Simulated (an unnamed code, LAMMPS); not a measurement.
# Relaxing amorphous Zn22Hg13S35 (70 atoms), part 2 of 3

Wanted: the relaxed structure of amorphous Zn22Hg13S35 (70 atoms) and its electronic structure.

unnamed code; Kohn-Sham DFT, PBE, PAW (set soft_2, large core), plane waves.

The cell: 22 Zn, 13 Hg and 35 S. The quench rate of 100 K/ps is many orders above laboratory rates. The network of bonds at the start is that of the classical potential that made the cell. Only the Γ point is sampled, in a cell whose shortest periodic width is 12 Å. Spin–orbit coupling is left out.

So far. Step 3 (Single point at the start): Neighbours are counted within 2.88 Å (S-Zn), 3.12 Å (S-Hg).

## (4) Relaxation

With the cell held, the atoms are moved downhill towards a nearby minimum.

Input file input.yaml:

```yaml
crystal:
  lattice:
    - [11.5811, 0.0, 0.0]
    - [0.0, 11.5811, 0.0]
    - [0.0, 0.0, 11.5811]
  atoms:
    [... the 70 atom lines of step 3 ...]
kpoints:
  mp_grid: { grid: [1, 1, 1] }
hamiltonian:
  xc: pbe
  pseudopotentials: { kind: paw, core: large }
scf:
  occupations: { method: gaussian, width: 0.025 }
output:
  forces: true
relax:
  f_tol: 0.05
  max_steps: 120
```

Run with:

```sh
$ dft run input.yaml --threads 4 --pin off --max-ram 8192MiB --backend cpu --events-out ev --progress --plain --runs-dir out
```

Numbers of over 12 decimals in the logs are rounded to 6 here.

Output:

```text
[...]
Crystal: 70 atoms, lattice volume = 1553.279 Å³
Basis set: ecut = 420 eV, 30551 PW (Γ), exchange–correlation on 160×160×160 points (8 copies of the dense FFT grid, shifted against one another)
Bands: 385, of which v1, the nominal top of the filled ones, is band 315 counted from 1 (314 counted from 0)
Symmetry: 1 space group operations
[...]
k-points: 1
[...]
SCF iter   1: F=—  HF=-247726.466911 eV  |F-HF|=—  |Δ(HF+E_count)|=         —  Δρ=4.07e-2  dr2=5.27e1  ethr=3.10e-3  ⟨swp⟩=7.0  Hψ=1495  notcnv=0  defer=17
[...]
SCF iter  13: F=-247716.522261 eV  HF=-247716.522262 eV  |F-HF|=1.37e-6  |Δ(HF+E_count)|=   1.23e-5  Δρ=1.82e-5  dr2=1.32e-5  ethr=9.92e-9  ⟨swp⟩=3.0  Hψ=1014  notcnv=0
SCF 1 converged in 13 iterations: F = -247716.522261 eV  dr2 = 1.32e-5
[...]
relax step   1: F+E_penalty+E_count = -247716.52226056 eV  Δ(F+E_penalty+E_count) = +0.000e0 eV  max|allowed force component| = 1.655e0 eV/Å  Δτ_max = 0.0000 Å  (13 SCF iters, dr2 threshold 6.25e-5 eV, accepted)
[...]
relax step   2: F+E_penalty+E_count = -247720.19200238 eV  Δ(F+E_penalty+E_count) = -3.670e0 eV  max|allowed force component| = 9.210e-1 eV/Å  Δτ_max = 0.1949 Å  (8 SCF iters, dr2 threshold 1.00e-4 eV, accepted)
[...]
relax step   3: F+E_penalty+E_count = -247722.84516813 eV  Δ(F+E_penalty+E_count) = -2.653e0 eV  max|allowed force component| = 9.308e-1 eV/Å  Δτ_max = 0.1995 Å  (8 SCF iters, dr2 threshold 5.30e-5 eV, accepted)
relax step   4: F+E_penalty+E_count = -247724.01830949 eV  Δ(F+E_penalty+E_count) = -1.173e0 eV  max|allowed force component| = 9.058e-1 eV/Å  Δτ_max = 0.2000 Å  (7 SCF iters, dr2 threshold 1.00e-4 eV, accepted)
relax step   5: F+E_penalty+E_count = -247725.00833108 eV  Δ(F+E_penalty+E_count) = -9.900e-1 eV  max|allowed force component| = 6.587e-1 eV/Å  Δτ_max = 0.1946 Å  (7 SCF iters, dr2 threshold 1.00e-4 eV, accepted)
relax step   6: F+E_penalty+E_count = -247725.89238592 eV  Δ(F+E_penalty+E_count) = -8.841e-1 eV  max|allowed force component| = 8.166e-1 eV/Å  Δτ_max = 0.1950 Å  (7 SCF iters, dr2 threshold 1.00e-4 eV, accepted)
relax step   7: F+E_penalty+E_count = -247726.67769619 eV  Δ(F+E_penalty+E_count) = -7.853e-1 eV  max|allowed force component| = 6.624e-1 eV/Å  Δτ_max = 0.2000 Å  (7 SCF iters, dr2 threshold 1.00e-4 eV, accepted)
relax step   8: F+E_penalty+E_count = -247727.28250624 eV  Δ(F+E_penalty+E_count) = -6.048e-1 eV  max|allowed force component| = 4.100e-1 eV/Å  Δτ_max = 0.1948 Å  (7 SCF iters, dr2 threshold 1.00e-4 eV, accepted)
relax step   9: F+E_penalty+E_count = -247727.94684792 eV  Δ(F+E_penalty+E_count) = -6.643e-1 eV  max|allowed force component| = 3.633e-1 eV/Å  Δτ_max = 0.2000 Å  (7 SCF iters, dr2 threshold 6.44e-5 eV, accepted)
relax step  10: F+E_penalty+E_count = -247728.44509743 eV  Δ(F+E_penalty+E_count) = -4.982e-1 eV  max|allowed force component| = 3.432e-1 eV/Å  Δτ_max = 0.1942 Å  (7 SCF iters, dr2 threshold 5.06e-5 eV, accepted)
relax step  11: F+E_penalty+E_count = -247728.84771909 eV  Δ(F+E_penalty+E_count) = -4.026e-1 eV  max|allowed force component| = 3.076e-1 eV/Å  Δτ_max = 0.1927 Å  (6 SCF iters, dr2 threshold 9.25e-5 eV, accepted)
relax step  12: F+E_penalty+E_count = -247729.16763259 eV  Δ(F+E_penalty+E_count) = -3.199e-1 eV  max|allowed force component| = 2.575e-1 eV/Å  Δτ_max = 0.1951 Å  (6 SCF iters, dr2 threshold 7.60e-5 eV, accepted)
relax step  13: F+E_penalty+E_count = -247729.43899471 eV  Δ(F+E_penalty+E_count) = -2.714e-1 eV  max|allowed force component| = 2.451e-1 eV/Å  Δτ_max = 0.1940 Å  (6 SCF iters, dr2 threshold 4.64e-5 eV, accepted)
relax step  14: F+E_penalty+E_count = -247729.69345074 eV  Δ(F+E_penalty+E_count) = -2.545e-1 eV  max|allowed force component| = 1.774e-1 eV/Å  Δτ_max = 0.1953 Å  (7 SCF iters, dr2 threshold 4.21e-5 eV, accepted)
relax step  15: F+E_penalty+E_count = -247729.89428203 eV  Δ(F+E_penalty+E_count) = -2.008e-1 eV  max|allowed force component| = 1.424e-1 eV/Å  Δτ_max = 0.2000 Å  (7 SCF iters, dr2 threshold 1.65e-5 eV, accepted)
relax step  16: F+E_penalty+E_count = -247730.03624924 eV  Δ(F+E_penalty+E_count) = -1.420e-1 eV  max|allowed force component| = 1.438e-1 eV/Å  Δτ_max = 0.1949 Å  (7 SCF iters, dr2 threshold 1.06e-5 eV, accepted)
relax step  17: F+E_penalty+E_count = -247730.13757243 eV  Δ(F+E_penalty+E_count) = -1.013e-1 eV  max|allowed force component| = 1.915e-1 eV/Å  Δτ_max = 0.1966 Å  (7 SCF iters, dr2 threshold 1.33e-5 eV, accepted)
relax step  18: F+E_penalty+E_count = -247730.18588668 eV  Δ(F+E_penalty+E_count) = -4.831e-2 eV  max|allowed force component| = 1.591e-1 eV/Å  Δτ_max = 0.1956 Å  (7 SCF iters, dr2 threshold 3.67e-5 eV, accepted)
relax step  19: F+E_penalty+E_count = -247730.24847376 eV  Δ(F+E_penalty+E_count) = -6.259e-2 eV  max|allowed force component| = 1.581e-1 eV/Å  Δτ_max = 0.1362 Å  (7 SCF iters, dr2 threshold 1.75e-5 eV, accepted)
relax step  20: F+E_penalty+E_count = -247730.32998027 eV  Δ(F+E_penalty+E_count) = -8.151e-2 eV  max|allowed force component| = 1.317e-1 eV/Å  Δτ_max = 0.1950 Å  (7 SCF iters, dr2 threshold 1.73e-5 eV, accepted)
relax step  21: F+E_penalty+E_count = -247730.39578939 eV  Δ(F+E_penalty+E_count) = -6.581e-2 eV  max|allowed force component| = 1.126e-1 eV/Å  Δτ_max = 0.1950 Å  (6 SCF iters, dr2 threshold 1.20e-5 eV, accepted)
relax step  22: F+E_penalty+E_count = -247730.45936212 eV  Δ(F+E_penalty+E_count) = -6.357e-2 eV  max|allowed force component| = 7.618e-2 eV/Å  Δτ_max = 0.2000 Å  (7 SCF iters, dr2 threshold 8.79e-6 eV, accepted)
relax step  23: F+E_penalty+E_count = -247730.47281925 eV  Δ(F+E_penalty+E_count) = -1.346e-2 eV  max|allowed force component| = 9.798e-2 eV/Å  Δτ_max = 0.1344 Å  (7 SCF iters, dr2 threshold 2.66e-6 eV, accepted)
relax step  24: F+E_penalty+E_count = -247730.45125704 eV  Δ(F+E_penalty+E_count) = +2.156e-2 eV  max|allowed force component| = 2.307e-1 eV/Å  Δτ_max = 0.1771 Å  (8 SCF iters, dr2 threshold 4.39e-6 eV, rejected (line search))
relax step  25: F+E_penalty+E_count = -247730.51015099 eV  Δ(F+E_penalty+E_count) = -3.733e-2 eV  max|allowed force component| = 8.180e-2 eV/Å  Δτ_max = 0.0863 Å  (10 SCF iters, accepted)
relax step  26: F+E_penalty+E_count = -247730.52495943 eV  Δ(F+E_penalty+E_count) = -1.481e-2 eV  max|allowed force component| = 1.176e-1 eV/Å  Δτ_max = 0.0969 Å  (7 SCF iters, dr2 threshold 4.66e-6 eV, accepted)
[...]
relax step  30: F+E_penalty+E_count = -247730.57043272 eV  Δ(F+E_penalty+E_count) = -6.807e-3 eV  max|allowed force component| = 4.424e-2 eV/Å  Δτ_max = 0.0746 Å  (9 SCF iters, accepted)
relax step  31: F+E_penalty+E_count = -247730.57912505 eV  Δ(F+E_penalty+E_count) = -8.692e-3 eV  max|allowed force component| = 7.309e-2 eV/Å  Δτ_max = 0.0762 Å  (9 SCF iters, accepted)
[...]
relax step  43: F+E_penalty+E_count = -247731.27151015 eV  Δ(F+E_penalty+E_count) = -7.491e-2 eV  max|allowed force component| = 2.128e-1 eV/Å  Δτ_max = 0.2000 Å  (10 SCF iters, accepted)
[...]
relax step  46: F+E_penalty+E_count = -247731.42270865 eV  Δ(F+E_penalty+E_count) = -7.525e-2 eV  max|allowed force component| = 1.882e-1 eV/Å  Δτ_max = 0.2000 Å  (10 SCF iters, accepted)
[...]
relax step  49: F+E_penalty+E_count = -247731.52708982 eV  Δ(F+E_penalty+E_count) = -4.039e-2 eV  max|allowed force component| = 9.677e-2 eV/Å  Δτ_max = 0.0908 Å  (7 SCF iters, dr2 threshold 9.24e-6 eV, accepted)
relax step  50: F+E_penalty+E_count = -247731.54942897 eV  Δ(F+E_penalty+E_count) = -2.234e-2 eV  max|allowed force component| = 1.330e-1 eV/Å  Δτ_max = 0.2000 Å  (8 SCF iters, dr2 threshold 4.83e-6 eV, accepted)
relax step  51: F+E_penalty+E_count = -247731.59857146 eV  Δ(F+E_penalty+E_count) = -4.914e-2 eV  max|allowed force component| = 1.592e-1 eV/Å  Δτ_max = 0.1325 Å  (7 SCF iters, dr2 threshold 9.13e-6 eV, accepted)
relax step  52: F+E_penalty+E_count = -247731.68812654 eV  Δ(F+E_penalty+E_count) = -8.956e-2 eV  max|allowed force component| = 2.194e-1 eV/Å  Δτ_max = 0.1903 Å  (6 SCF iters, dr2 threshold 2.53e-5 eV, accepted)
relax step  53: F+E_penalty+E_count = -247731.78307941 eV  Δ(F+E_penalty+E_count) = -9.495e-2 eV  max|allowed force component| = 2.161e-1 eV/Å  Δτ_max = 0.1962 Å  (6 SCF iters, dr2 threshold 4.81e-5 eV, accepted)
relax step  54: F+E_penalty+E_count = -247731.86874301 eV  Δ(F+E_penalty+E_count) = -8.566e-2 eV  max|allowed force component| = 1.570e-1 eV/Å  Δτ_max = 0.1962 Å  (6 SCF iters, dr2 threshold 4.53e-5 eV, accepted)
relax step  55: F+E_penalty+E_count = -247731.92008526 eV  Δ(F+E_penalty+E_count) = -5.134e-2 eV  max|allowed force component| = 2.187e-1 eV/Å  Δτ_max = 0.1951 Å  (6 SCF iters, dr2 threshold 1.30e-5 eV, accepted)
relax step  56: F+E_penalty+E_count = -247731.91231476 eV  Δ(F+E_penalty+E_count) = +7.770e-3 eV  max|allowed force component| = 1.894e-1 eV/Å  Δτ_max = 0.2000 Å  (7 SCF iters, dr2 threshold 2.52e-5 eV, rejected (line search))
relax step  57: F+E_penalty+E_count = -247731.95479196 eV  Δ(F+E_penalty+E_count) = -3.471e-2 eV  max|allowed force component| = 1.499e-1 eV/Å  Δτ_max = 0.0975 Å  (10 SCF iters, accepted)
relax step  58: F+E_penalty+E_count = -247731.96826164 eV  Δ(F+E_penalty+E_count) = -1.347e-2 eV  max|allowed force component| = 5.431e-2 eV/Å  Δτ_max = 0.1000 Å  (6 SCF iters, dr2 threshold 1.05e-5 eV, accepted)
[...]
relax step  59: F+E_penalty+E_count = -247731.97316112 eV  Δ(F+E_penalty+E_count) = -4.899e-3 eV  max|allowed force component| = 3.603e-2 eV/Å  Δτ_max = 0.0493 Å  (8 SCF iters, accepted)
SCF converged after 8 iterations
Free energy (F): -247731.973161 eV
[...]
Internal energy: -247731.973161 eV  (E = F + TS)
E sigma→0 (E₀):  -247731.973161 eV
Fermi energy:    6.815296 eV
[...]
--- Forces (eV/Å), atoms counted from 1 ---
  atom   1  Zn     0.01986878    -0.02428261    -0.01470386
  atom   2  Zn     0.00846138    -0.01148830    -0.01231029
  atom   3  Zn     0.00984237     0.01938484     0.00048733
  atom   4  Zn    -0.00140352     0.01078075     0.00305165
  atom   5  Zn    -0.00130968    -0.00835665     0.00724651
  atom   6  Zn    -0.00503766    -0.00462545     0.01525957
  atom   7  Zn     0.00235670    -0.00597380     0.00839113
  atom   8  Zn    -0.00225417    -0.00374257     0.00647788
  atom   9  Zn    -0.00169173     0.00162971    -0.00112896
  atom  10  Zn    -0.00278525     0.00924051    -0.00384130
  atom  11  Zn     0.00908751     0.00083596    -0.01402330
  atom  12  Zn     0.02130432    -0.01318770    -0.00916629
  atom  13  Zn    -0.00072358     0.00057002     0.01182530
  atom  14  Zn     0.00275058    -0.00159229    -0.00693709
[...]
atom  69  S      0.00071824    -0.01396149    -0.00346163
  atom  70  S     -0.01281414    -0.00607237     0.03603200
  max |Σ_I F_I| component: 2.90e-5 eV/Å
--- Relaxed structure (59 steps of the walk, 57 accepted, 0 SCFs on fresh bases) ---
  F+E_penalty+E_count = -247731.97316112 eV   max|allowed force component| = 3.603e-2 eV/Å
  atoms:
    - { symbol: Zn, position: [0.690874, 0.530861, 0.965702] }
    - { symbol: Zn, position: [0.308537, 0.829856, 0.442792] }
    - { symbol: Zn, position: [0.191577, 0.127566, 0.582636] }
    - { symbol: Zn, position: [0.578438, 0.724590, 0.694618] }
[...]
- { symbol: S, position: [0.632735, 0.581117, 0.146009] }
```

Elapsed: 13 min, on 4 threads of Arm Neoverse V1, shared host; peak memory 1.9 GiB.

Relaxation path (22 of 59):

| step | energy less that of the first step (eV) | largest force component (eV/Å) |
| --- | --- | --- |
| 1 | 0.0000 | 1.6555 |
| 4 | -7.4960 | 0.9058 |
| 7 | -10.1554 | 0.6624 |
| 9 | -11.4246 | 0.3633 |
| 12 | -12.6454 | 0.2575 |
| 15 | -13.3720 | 0.1424 |
| 18 | -13.6636 | 0.1591 |
| 20 | -13.8077 | 0.1317 |
| 23 | -13.9506 | 0.0980 |
| 26 | -14.0027 | 0.1176 |
| 29 | -14.0414 | 0.0625 |
| 31 | -14.0569 | 0.0731 |
| 34 | -14.1155 | 0.2731 |
| 37 | -14.3069 | 0.2565 |
| 40 | -14.5797 | 0.2377 |
| 42 | -14.6743 | 0.1717 |
| 45 | -14.8252 | 0.0943 |
| 48 | -14.9644 | 0.1347 |
| 51 | -15.0763 | 0.1592 |
| 53 | -15.2608 | 0.2161 |
| 56 | -15.3901 | 0.1894 |
| 59 | -15.4509 | 0.0360 |

Relaxation steps 24, 56 were tried and not accepted.

The atoms that moved most (Å):

| atom | dx | dy | dz | length |
| --- | --- | --- | --- | --- |
| Zn21 | 1.337 | -1.397 | -1.683 | 2.564 |
| Hg33 | -0.872 | 0.382 | -2.349 | 2.535 |
| Hg25 | 1.008 | -1.251 | 1.254 | 2.039 |
| Hg34 | 1.724 | -0.002 | -0.911 | 1.949 |
| S48 | 1.361 | 1.266 | -0.430 | 1.908 |
| Zn12 | 1.331 | -0.149 | 1.302 | 1.868 |
| Hg27 | -1.462 | -0.944 | 0.489 | 1.808 |
| S60 | -0.535 | -0.442 | -1.457 | 1.614 |

The relaxation changed the energy by -221 meV/atom, and atoms moved by 1.1 Å r.m.s., 2.6 Å at most.

## (5) Local order after relaxation

Bonds before and after, by the cutoffs listed below:

| pair | bonds before | bonds after | mean before (Å) | mean after (Å) | spread before (Å) | spread after (Å) |
| --- | --- | --- | --- | --- | --- | --- |
| S-Zn | 88 | 87 | 2.478 | 2.379 | 0.105 | 0.075 |

Density 5.53 g/cm³, 22.19 Å³ an atom.

g(r), total and by pair (bins of 0.2 Å):

| r (Å) | total | S-S | S-Zn | S-Hg | Zn-Zn | Zn-Hg | Hg-Hg |
| --- | --- | --- | --- | --- | --- | --- | --- |
| 2.00 | 0.06 | 0.23 | 0.00 | 0.00 | 0.00 | 0.00 | 0.00 |
| 2.20 | 0.69 | 0.22 | 2.02 | 0.00 | 0.00 | 0.00 | 0.00 |
| 2.40 | 3.82 | 0.00 | 9.63 | 4.30 | 0.00 | 0.00 | 0.00 |
| 2.60 | 0.65 | 0.00 | 0.74 | 1.84 | 0.00 | 0.33 | 1.06 |
| 2.80 | 0.23 | 0.00 | 0.00 | 1.06 | 0.31 | 0.00 | 0.00 |
| 3.00 | 0.39 | 0.00 | 0.09 | 1.34 | 0.83 | 0.23 | 0.00 |
| 3.20 | 0.34 | 0.48 | 0.00 | 0.40 | 0.74 | 0.42 | 0.70 |
| 3.40 | 0.82 | 1.46 | 0.41 | 0.81 | 0.66 | 0.93 | 0.00 |
| 3.60 | 1.32 | 2.33 | 0.12 | 0.63 | 1.59 | 3.30 | 1.11 |
| 3.80 | 1.36 | 2.08 | 0.50 | 0.85 | 2.49 | 1.95 | 1.53 |
| 4.00 | 1.70 | 2.46 | 0.65 | 1.35 | 2.87 | 2.43 | 1.84 |
| 4.20 | 1.39 | 1.69 | 1.00 | 0.93 | 2.20 | 1.72 | 1.64 |
| 4.40 | 1.19 | 1.15 | 1.17 | 1.18 | 0.92 | 1.47 | 1.52 |
| 4.60 | 0.80 | 0.58 | 1.25 | 0.77 | 0.48 | 0.41 | 0.68 |
| 4.80 | 0.87 | 0.61 | 1.09 | 0.88 | 0.44 | 0.94 | 1.62 |
| 5.00 | 0.72 | 0.53 | 1.19 | 0.81 | 0.21 | 0.26 | 0.30 |
| 5.20 | 0.93 | 0.93 | 1.12 | 1.27 | 0.28 | 0.64 | 0.28 |
| 5.40 | 0.74 | 0.65 | 1.07 | 0.70 | 0.44 | 0.37 | 0.75 |
| 5.60 | 0.99 | 0.55 | 1.31 | 1.33 | 0.49 | 1.10 | 0.46 |

Bonds by pair of elements; cutoffs follow the first minimum of g(r), held within bounds set by covalent radii, and pairs that aren't listed don't count as bonded:

| pair A-B | cutoff (Å) | bonds | mean length (Å) | spread (Å) | shortest (Å) | B about A | A about B |
| --- | --- | --- | --- | --- | --- | --- | --- |
| S-S | 2.37 | 2 | 2.1 | 0.031 | 2.07 | 0.114 | 0.114 |
| S-Zn | 2.83 | 87 | 2.38 | 0.075 | 2.23 | 2.49 | 3.96 |
| S-Hg | 2.88 | 34 | 2.54 | 0.125 | 2.40 | 0.971 | 2.62 |

The cutoff for S-Hg falls short of the minimum of g(r), so counts run low and odd coordinations can be artefacts.

How many atoms have how many bonded neighbours:

| element | mean | 1 | 2 | 3 | 4 | 5 |
| --- | --- | --- | --- | --- | --- | --- |
| Hg | 2.62 | 2 | 4 | 4 | 3 | 0 |
| S | 3.57 | 0 | 1 | 14 | 19 | 1 |
| Zn | 3.96 | 0 | 0 | 1 | 21 | 0 |

Bond angles, per cent of each kind in bins of 5°:

| angle (°) | S-Zn-S | Zn-S-Zn | Hg-S-Zn | S-Hg-S | Hg-S-Hg |
| --- | --- | --- | --- | --- | --- |
| 65–70 | 0.0 | 1.3 | 0.0 | 0.0 | 0.0 |
| 70–75 | 0.0 | 3.8 | 0.0 | 0.0 | 0.0 |
| 75–80 | 0.0 | 3.8 | 1.4 | 0.0 | 0.0 |
| 80–85 | 2.3 | 5.1 | 1.4 | 11.8 | 18.2 |
| 85–90 | 4.7 | 3.8 | 7.1 | 0.0 | 9.1 |
| 90–95 | 9.3 | 5.1 | 10.0 | 5.9 | 0.0 |
| 95–100 | 14.0 | 5.1 | 18.6 | 5.9 | 9.1 |
| 100–105 | 11.6 | 11.4 | 14.3 | 11.8 | 18.2 |
| 105–110 | 13.2 | 6.3 | 11.4 | 11.8 | 18.2 |
| 110–115 | 12.4 | 15.2 | 11.4 | 5.9 | 0.0 |
| 115–120 | 11.6 | 12.7 | 11.4 | 11.8 | 9.1 |
| 120–125 | 8.5 | 11.4 | 5.7 | 5.9 | 9.1 |
| 125–130 | 3.9 | 2.5 | 2.9 | 5.9 | 0.0 |
| 130–135 | 2.3 | 5.1 | 0.0 | 5.9 | 0.0 |
| 135–140 | 2.3 | 3.8 | 2.9 | 0.0 | 0.0 |
| 140–145 | 1.6 | 1.3 | 0.0 | 0.0 | 0.0 |
| 145–150 | 1.6 | 1.3 | 0.0 | 5.9 | 0.0 |
| 150–155 | 0.8 | 1.3 | 0.0 | 0.0 | 0.0 |
| 155–160 | 0.0 | 0.0 | 1.4 | 0.0 | 0.0 |
| 160–165 | 0.0 | 0.0 | 0.0 | 2.9 | 9.1 |
| 165–170 | 0.0 | 0.0 | 0.0 | 2.9 | 0.0 |
| 170–175 | 0.0 | 0.0 | 0.0 | 2.9 | 0.0 |
| 175–180 | 0.0 | 0.0 | 0.0 | 2.9 | 0.0 |

Bond angles (no mean is given where the spread exceeds 20°):

| angle | count | mean (°) | spread (°) |
| --- | --- | --- | --- |
| S-Zn-S | 129 | 109 | 14.5 |
| Zn-S-Zn | 79 | 109 | 18.4 |
| Hg-S-Zn | 70 | 106 | 13.6 |
| S-Hg-S | 34 | - | - |
| Hg-S-Hg | 11 | - | - |

Bond length by coordination (bonds to H left out):

| element | coordination | atoms | mean bond length (Å) |
| --- | --- | --- | --- |
| Hg | 1 | 2 | 2.58 |
| Hg | 2 | 4 | 2.48 |
| Hg | 3 | 4 | 2.53 |
| Hg | 4 | 3 | 2.59 |
| S | 2 | 1 | 2.24 |
| S | 3 | 14 | 2.35 |
| S | 4 | 19 | 2.45 |
| S | 5 | 1 | 2.51 |
| Zn | 3 | 1 | 2.35 |
| Zn | 4 | 21 | 2.38 |

Rings of the network by King's shortest-path rule, up to 12 atoms, one path for each pair of neighbours; H, halogens, alkali and alkaline-earth atoms are left out, and the last column divides by all other atoms, bonded or not:

| ring size (atoms) | rings | per network atom |
| --- | --- | --- |
| 4 | 10 | 0.143 |
| 5 | 1 | 0.014 |
| 6 | 43 | 0.614 |
| 7 | 2 | 0.029 |
| 8 | 36 | 0.514 |
| 9 | 1 | 0.014 |
| 10 | 9 | 0.129 |

The S-Zn-S angle averages 109° with a spread of 14°. Rings of 6 atoms are the most common (42 % of those counted); sizes run from 4 to 10.

(Continued in part 3 of 3.)

[Logs are printed without paths, hosts, clocks, repeated set-up lines and the standing remarks that a program may print on its own settings, such as how far it seeks lower states.]

[Hosts, paths, dates, database ids (printed as entryN), source tags and the programs' standing remarks are cut or masked in the printed files.]
